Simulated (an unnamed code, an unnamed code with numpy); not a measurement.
# Zn3CdTe4 (ordered alloy, x = 0.75, cubic ordering, run in its primitive cell, cell built by hand): band edges, effective masses and transport

How do electrons and holes move in Zn3CdTe4 (ordered alloy, x = 0.75, cubic ordering, run in its primitive cell, cell built by hand)? Find the band edges, their curvature and the transport coefficients against doping.

Program: the unnamed code. Level of theory: DFT r2SCAN, scalar-relativistic, plane waves, PAW; PAW set soft_1. Results are calculated unless marked as measured.

This is a report of a sequence of runs, with most program output left out.

The structure was built from a prototype and need not be the compound's stable phase.

## (1) The starting structure

The structure is cubic, space group P-43m (No. 215). The conventional cell has a = 6.198 Å, b = 6.198 Å, c = 6.198 Å, α = 90.00°, β = 90.00°, γ = 90.00°. Nearest to Zn lie 4 Te at 2.68 Å. Cd has 4 Te at 2.68 Å nearest. Nearest to Te lie 3 Zn at 2.68 Å and 1 Cd at 2.68 Å. Farther neighbours and most contacts between anions are not listed.

## (2) A first look on a coarse mesh

A cheap first run: it tells metal from semiconductor and sets the mesh and the occupations of what follows.

Input file input.yaml:

```yaml
crystal:
  lattice:
    - [6.19775, 0.0, 0.0]
    - [0.0, 6.19775, 0.0]
    - [0.0, 0.0, 6.19775]
  atoms:
    - { symbol: Zn, position: [0.0, 0.0, 0.5] }
    - { symbol: Zn, position: [0.0, 0.5, 0.0] }
    - { symbol: Zn, position: [0.5, 0.0, 0.0] }
    - { symbol: Cd, position: [0.5, 0.5, 0.5] }
    - { symbol: Te, position: [0.25, 0.25, 0.75] }
    - { symbol: Te, position: [0.25, 0.75, 0.25] }
    - { symbol: Te, position: [0.75, 0.25, 0.25] }
    - { symbol: Te, position: [0.75, 0.75, 0.75] }
kpoints:
  mp_grid: { grid: [4, 4, 4] }
hamiltonian:
  xc: r2scan
  pseudopotentials: { kind: paw, paw: { folder: soft_1 } }
scf:
  occupations: { method: gaussian, width: 0.1 }
output:
  forces: true
  stress: true
  eigenvalues: true
```

Command:

```
dft run input.yaml --threads 8 --pin off --max-ram 16384MiB --backend cpu --events-out ev --progress --plain --runs-dir out
```

Wall time 3.4 s (8 threads of INTEL XEON PLATINUM 8581C at 2.30GHz (Emerald Rapids), shared host); peak memory 1.5 GiB.

This step gave:

* free energy: -46229.0989 eV
* pressure: 1.136 GPa
* energy per atom: -5778.6374 eV
* volume per atom: 29.76 Å³/atom
* VBM k: 0, 0, 0
* CBM k: 0, 0, 0
* gap on the ground-state mesh: 1.595 eV
* direct gap on the ground-state mesh: 1.595 eV

Force by atom:

```tsv
atom	x (eV/Å)	y (eV/Å)	z (eV/Å)	size
Zn1	0.00	0.00	0.00	0.00
Zn2	0.00	0.00	0.00	0.00
Zn3	0.00	0.00	0.00	0.00
Cd4	0.00	0.00	0.00	0.00
Te5	-0.67	-0.67	0.67	1.16
Te6	-0.67	0.67	-0.67	1.16
Te7	0.67	-0.67	-0.67	1.16
Te8	0.67	0.67	0.67	1.16
```

The cell starts compressed (1.1 GPa), and the mesh shows a gap of 1.60 eV.

## (3) Rough relaxation

The start is far from rest, so a rough relaxation on the coarse mesh comes first.

Edit input.yaml of step 2 so:

```diff
@@ -25 +25,6 @@
   eigenvalues: true
+relax:
+  adjacent_minimum: "off"
+  f_tol: 0.05
+  max_steps: 80
+  cell: { stress_tol: 0.5 }
```

Run time: 14 s. Hardware: 8 threads; peak memory 1.5 GiB.

Relaxation path:

```tsv
step	energy less that of the first step (eV)	largest force component (eV/Å)	pressure (GPa)	volume (Å³)
1	0.0000	0.6674	1.14	238.07
2	-0.0829	0.4669	-0.39	243.92
3	-0.2379	0.0521	0.21	240.40
4	-0.2400	0.0002	0.05	241.16
5*	-0.2407	0.0002	0.05	241.16
```

Relaxation steps marked * repeat the geometry before them on a plane-wave basis chosen anew for their cell, so energy and pressure can jump there.

Forces are held to the 24 operations that the run works with; a distortion that breaks them can't arise in this run.

```tsv
conventional cell, symmetrised	before	after	change
a (Å)	6.198	6.224	+0.4 %
b (Å)	6.198	6.224	+0.4 %
c (Å)	6.198	6.224	+0.4 %
volume (Å³/atom)	29.76	30.14	+1.3 %
```

The atoms that moved most (Å, as changes of fractional coordinates times the final cell):

```tsv
atom	dx	dy	dz	length
Te8	0.060	0.060	0.060	0.104
Te7	0.060	-0.060	-0.060	0.104
Te5	-0.060	-0.060	0.060	0.104
Te6	-0.060	0.060	-0.060	0.104
```

Numbers from this step:

```
free energy                         : -46229.3397 eV
pressure                            : 0.05138 GPa
energy per atom                     : -5778.6675 eV
volume per atom                     : 30.14 Å³/atom
gap on the ground-state mesh        : 1.536 eV
direct gap on the ground-state mesh : 1.536 eV
```

The relaxation ends with a largest force component of 1.8e-4 eV/Å and a pressure of 0.05 GPa.

## (4) Relaxing the structure

Band edges move by tens of meV for each per cent of volume, so cell and ions are relaxed before anything is read from the bands.

Input file input.yaml:

```yaml
crystal:
  lattice:
    - [6.2244292335, 0.0, 0.0]
    - [0.0, 6.2244292335, 0.0]
    - [0.0, 0.0, 6.2244292335]
  atoms:
    - { symbol: Zn, position: [0.0, 0.0, 0.5] }
    - { symbol: Zn, position: [0.0, 0.5, 0.0] }
    - { symbol: Zn, position: [0.5, 0.0, 0.0] }
    - { symbol: Cd, position: [0.5, 0.5, 0.5] }
    - { symbol: Te, position: [0.2403099522, 0.2403099522, 0.7596900478] }
    - { symbol: Te, position: [0.2403099522, 0.7596900478, 0.2403099522] }
    - { symbol: Te, position: [0.7596900478, 0.2403099522, 0.2403099522] }
    - { symbol: Te, position: [0.7596900478, 0.7596900478, 0.7596900478] }
kpoints:
  mp_grid: { grid: [4, 4, 4] }
hamiltonian:
  xc: r2scan
  pseudopotentials: { kind: paw, paw: { folder: soft_1 } }
scf:
  occupations: { method: gaussian, width: 0.02 }
output:
  forces: true
  stress: true
  eigenvalues: true
  write_density: true
  write_potential: true
  elf: true
  volumetric_format: npy
relax:
  adjacent_minimum: "off"
  f_tol: 0.005
  max_steps: 80
  cell: { stress_tol: 0.05 }
```

It took 8.2 s on 8 threads; peak memory 1.5 GiB; 58 s of CPU time.

Little changed from the start: no atom moved by 0.005 Å and no cell edge by 0.1 %.

Numbers from this step:

- pressure: -0.03069 GPa
- volume per atom: 30.20 Å³/atom
- gap on the ground-state mesh: 1.528 eV
- direct gap on the ground-state mesh: 1.528 eV

ELF in the ac plane at fractional y = 0.500, with atoms of Zn and Cd within 0.2 Å of it. It is the smooth field of the valence electrons, not physical close to the nuclei.

Ten even steps from '0' (0.00) to '9' (0.93), each cell a mean:
```
00111100000012110
01123210000123211
11344421001344321
12455531112455432
11355431112355421
01244322221234310
00122223442122100
00011135874211000
00001136984211000
00011124653211100
00233222332233210
01345421112345421
12455531112455431
12355431012455421
11234320001234311
00122100000112110
00111000000011100
```
Columns run along a (6.2 Å), rows up along c (6.2 Å). Atoms in or near the plane, at fractional coordinates: Zn at (0.00, 0.00), Cd at (0.50, 0.50).

Valence density in the ac plane at fractional y = 0.500, with atoms of Zn and Cd within 0.2 Å of it. It is the smooth field of the valence electrons, not physical close to the nuclei.

Ten steps, logarithmic in the rise over the least value, from '0' (0 e/Å³) to '9' (33 e/Å³), each cell a mean:
```
85200000000000137
42100000000000013
11000000000000001
00000000000000000
00000000000000000
00000011221000000
00000024653100000
00000136885200000
00000147986200000
00000025764100000
00000012432100000
00000000110000000
00000000000000000
00000000000000000
21100000000000012
64100000000000125
96200000000000148
```
Columns run along a (6.2 Å), rows up along c (6.2 Å). Atoms in or near the plane, at fractional coordinates: Zn at (0.00, 0.00), Cd at (0.50, 0.50).

Electrostatic potential energy in the ac plane at fractional y = 0.500, with atoms of Zn and Cd within 0.2 Å of it. With pseudopotentials it is smooth inside the atoms' cores, unlike the true potential.

Ten even steps from '_' (-35 eV) to '@' (11 eV), each cell a mean:
```
____++%%@@@@@@@@@@@@@@@@@@@@##::__
..==##@@@@@@@@@@@@@@@@@@@@@@%%**::
##%%@@@@@@@@@@@@@@@@@@@@@@@@@@%%##
@@@@@@@@@@@@@@@@@@@@@@@@@@@@@@@@@@
@@@@@@@@@@@@@@@@@@@@@@@@@@@@@@@@@@
@@@@@@@@@@@@%%##****%%@@@@@@@@@@@@
@@@@@@@@@@%%##==----++%%@@@@@@@@@@
@@@@@@@@@@%%++--..::--**@@@@@@@@@@
@@@@@@@@@@%%==::....--**@@@@@@@@@@
@@@@@@@@@@%%**--::--==##@@@@@@@@@@
@@@@@@@@@@@@%%**==++##%%@@@@@@@@@@
@@@@@@@@@@@@@@%%%%%%%%@@@@@@@@@@@@
@@@@@@@@@@@@@@@@@@@@@@@@@@@@@@@@@@
%%@@@@@@@@@@@@@@@@@@@@@@@@@@@@@@%%
==**%%@@@@@@@@@@@@@@@@@@@@@@@@##++
__..**@@@@@@@@@@@@@@@@@@@@@@%%==__
____==%%@@@@@@@@@@@@@@@@@@@@##..__
```
Columns run along a (6.2 Å; values clipped at the 3rd and 97th percentile), rows up along c (6.2 Å). Atoms in or near the plane, at fractional coordinates: Zn at (0.00, 0.00), Cd at (0.50, 0.50).

## (5) Tighter thresholds

The runs that follow take small differences, which need a base closer to rest than an ordinary relaxation gives.

Input file input.yaml:

```yaml
crystal:
  lattice:
    - [6.22803985, 0.0, 0.0]
    - [0.0, 6.22803985, 0.0]
    - [0.0, 0.0, 6.22803985]
  atoms:
    - { symbol: Zn, position: [0.0, 0.0, 0.5] }
    - { symbol: Zn, position: [0.0, 0.5, 0.0] }
    - { symbol: Zn, position: [0.5, 0.0, 0.0] }
    - { symbol: Cd, position: [0.5, 0.5, 0.5] }
    - { symbol: Te, position: [0.2402995067, 0.2402995067, 0.7597004933] }
    - { symbol: Te, position: [0.2402995067, 0.7597004933, 0.2402995067] }
    - { symbol: Te, position: [0.7597004933, 0.2402995067, 0.2402995067] }
    - { symbol: Te, position: [0.7597004933, 0.7597004933, 0.7597004933] }
kpoints:
  mp_grid: { grid: [4, 4, 4] }
hamiltonian:
  xc: r2scan
  pseudopotentials: { kind: paw, paw: { folder: soft_1 } }
scf:
  occupations: { method: fixed }
output:
  forces: true
  stress: true
  eigenvalues: true
relax:
  adjacent_minimum: "off"
  f_tol: 0.001
  max_steps: 60
  cell: { stress_tol: 0.01 }
```

The job ended after 10 s (8 threads; peak memory 1.5 GiB; 73 s of CPU time).

Little changed from the start: no atom moved by 0.005 Å and no cell edge by 0.1 %.

Numbers from this step:

| Item | Value |
| --- | --- |
| free energy | -46229.3398 eV |
| pressure | 0.001680 GPa |
| volume per atom | 30.18 Å³/atom |
| gap on the ground-state mesh | 1.531 eV |
| direct gap on the ground-state mesh | 1.531 eV |

## (6) Bands over the whole zone

A mesh of 8×8×8 points at fixed density shows where the extrema lie and feeds the interpolation.

Input file input.yaml:

```yaml
crystal:
  lattice:
    - [6.2266169062, 0.0, 0.0]
    - [0.0, 6.2266169062, 0.0]
    - [0.0, 0.0, 6.2266169062]
  atoms:
    - { symbol: Zn, position: [0.0, 0.0, 0.5] }
    - { symbol: Zn, position: [0.0, 0.5, 0.0] }
    - { symbol: Zn, position: [0.5, 0.0, 0.0] }
    - { symbol: Cd, position: [0.5, 0.5, 0.5] }
    - { symbol: Te, position: [0.2403092828, 0.2403092828, 0.7596907172] }
    - { symbol: Te, position: [0.2403092828, 0.7596907172, 0.2403092828] }
    - { symbol: Te, position: [0.7596907172, 0.2403092828, 0.2403092828] }
    - { symbol: Te, position: [0.7596907172, 0.7596907172, 0.7596907172] }
kpoints:
  mp_grid: { grid: [4, 4, 4] }
  band_path:
    path:
      - [[0.0, 0.0, 0.0], [0.0, 0.5, 0.0], [0.5, 0.5, 0.0], [0.0, 0.0, 0.0], [0.5, 0.5, 0.5], [0.0, 0.5, 0.0]]
      - [[0.5, 0.5, 0.5], [0.5, 0.5, 0.0]]
    npoints: 8
hamiltonian:
  xc: r2scan
  pseudopotentials: { kind: paw, paw: { folder: soft_1 } }
scf:
  occupations: { method: gaussian, width: 0.01 }
  n_extra_bands: 14
output:
  eigenvalues: true
  boltztrap: { nscf_kmesh: [8, 8, 8] }
checkpoint:
  read: start.run
  write: ck
  compress: false
  write_wavefunctions: false
  write_every: 100000
```

Wall time 12 s (8 threads); peak memory 2 GiB; 95 s of CPU time.

Electronic bands along the path, in eV, zero at the Fermi level of the run; v1 is the highest filled band, c1 the lowest empty one:

```tsv
point	v4	v3	v2	v1	c1	c2	c3	c4
Γ	-2.83	-0.77	-0.77	-0.77	0.77	1.75	2.04	2.04
halfway	-2.62	-1.99	-1.18	-1.18	1.85	2.00	2.47	2.81
X	-2.12	-2.12	-1.84	-1.84	2.20	2.43	3.16	3.18
halfway	-2.50	-2.30	-1.66	-1.65	2.68	2.92	3.23	3.29
M	-1.93	-1.62	-1.55	-1.55	2.61	2.61	2.97	3.06
halfway	-2.54	-2.48	-1.63	-0.96	2.04	2.40	2.73	2.80
Γ	-2.83	-0.77	-0.77	-0.77	0.77	1.75	2.04	2.04
halfway	-2.29	-2.29	-1.23	-1.23	1.67	2.45	2.48	2.48
R	-1.67	-1.46	-1.46	-1.46	1.34	1.34	1.34	1.61
halfway	-1.97	-1.93	-1.85	-1.66	2.14	2.35	2.92	2.94
X	-2.12	-2.12	-1.84	-1.84	2.20	2.43	3.16	3.18
jump to R	-1.67	-1.46	-1.46	-1.46	1.34	1.34	1.34	1.61
halfway	-1.89	-1.64	-1.52	-1.52	2.06	2.06	2.20	2.40
M	-1.93	-1.62	-1.55	-1.55	2.61	2.61	2.97	3.06
```

The path shows a direct gap of 1.53 eV (valence top at Γ, conduction bottom at Γ).

## (7) Curvature at the band edges

The curvature is taken from levels at small steps around each extremum, in 13 directions and at two step lengths.

input.yaml, the sections that differ from step 6:

```yaml
kpoints:
  mp_grid: { grid: [4, 4, 4] }
output:
  eigenvalues: true
  eigenstates:
    kpoints:
      - [0.0, 0.0, 0.0]
      - [0.007927975, 0.0, 0.0]
      - [0.0, 0.007927975, 0.0]
      - [0.0, 0.0, 0.007927975]
      - [0.005605925, 0.005605925, 0.0]
      - [0.005605925, -0.005605925, 0.0]
      - [0.005605925, 0.0, 0.005605925]
      - [0.005605925, 0.0, -0.005605925]
      [... 151 more points cut here ...]
# crystal, hamiltonian, scf, checkpoint: as in step 6
```

Run time: 31 s. Hardware: 8 threads; peak memory 2.8 GiB.

Numbers from this step:

| Property | Result |
| --- | --- |
| gap | 1.531 eV |
| least direct gap at the extrema | 1.531 eV |

Principal masses from central differences at 0.008 and 0.03 1/Å; none where several bands meet, where no mass tensor could be fitted or where the gap at the point is too small for a parabola. Band extrema:

```tsv
band	point	k1	k2	k3	valleys in the zone	degeneracy	E - E_VBM (eV)	direct gap there (eV)	m1 (m_e)	m2 (m_e)	m3 (m_e)	DOS mass of one valley (m_e)	conductivity mass (m_e)	non-parabolicity (1/eV)
conduction	Γ	0	0	0	1	1	1.531	1.531	0.107	0.107	0.107	0.107	0.107	0.79
conduction	R	-0.5	-0.5	-0.5	1	3	2.111	2.8	-	-	-	-	-	-
valence	Γ	0	0	0	1	3	0	1.531	-	-	-	-	-	-
```

Cartesian directions of the cell. Directional masses, by row:

```tsv
band	point	branch from the edge	offset from the edge (eV)	m along 100 (m_e)	m along 010 (m_e)	m along 001 (m_e)	m along 110 (m_e)	m along 101 (m_e)	m along 011 (m_e)	m along 111 (m_e)
conduction	Γ	1	0	0.107	0.107	0.107	0.107	0.107	0.107	0.107
conduction	R	1	0	0.235	0.235	0.235	0.412	0.412	0.412	0.64
conduction	R	2	0	0.235	0.235	0.235	0.234	0.234	0.234	0.171
conduction	R	3	0	0.208	0.208	0.208	0.15	0.15	0.15	0.171
valence	Γ	1	0	0.513	0.513	0.513	2.91	2.91	2.91	1.14
valence	Γ	2	0	0.513	0.513	0.513	0.512	0.512	0.512	1.14
valence	Γ	3	0	0.106	0.106	0.106	0.0904	0.0904	0.0904	0.0863
```

The band alignment (eV, zero at the valence-band maximum):

```tsv
	energy (eV)
conduction Γ	1.53
conduction R	2.11
conduction R	2.11
conduction R	2.11
valence Γ	0.00
valence Γ	0.00
valence Γ	0.00
```

The refined gap is 1.531 eV, within a few meV of the value on the ground-state mesh. The valence top is threefold here, which spin–orbit coupling would split.

## (8) Boltzmann transport at constant relaxation time

Boltzmann transport with one relaxation time: doping only moves the chemical potential, and τ drops out of the Seebeck and Hall coefficients.

This step: DFT r2SCAN, scalar-relativistic, plane waves, PAW; PAW set soft_1 (unnamed code with numpy post-processing).

Numbers from this step:

```yaml
hole_density_of_states_mass_at_300_k: 1.39 m_e, all valleys
electron_density_of_states_mass_at_300_k: 0.124 m_e, all valleys; rough where light
gap_used: 1.531 eV
```

[end of part 1 of 2]

[Launcher and loader lines and one remark on files are left out of these logs.]

[Logs are printed without paths, hosts, clocks, repeated set-up lines and the standing remarks that a program may print on its own settings, such as how far it seeks lower states.]

[Hosts, paths, dates, database ids (printed as entryN), source tags and the programs' standing remarks are cut or masked in the printed files.]
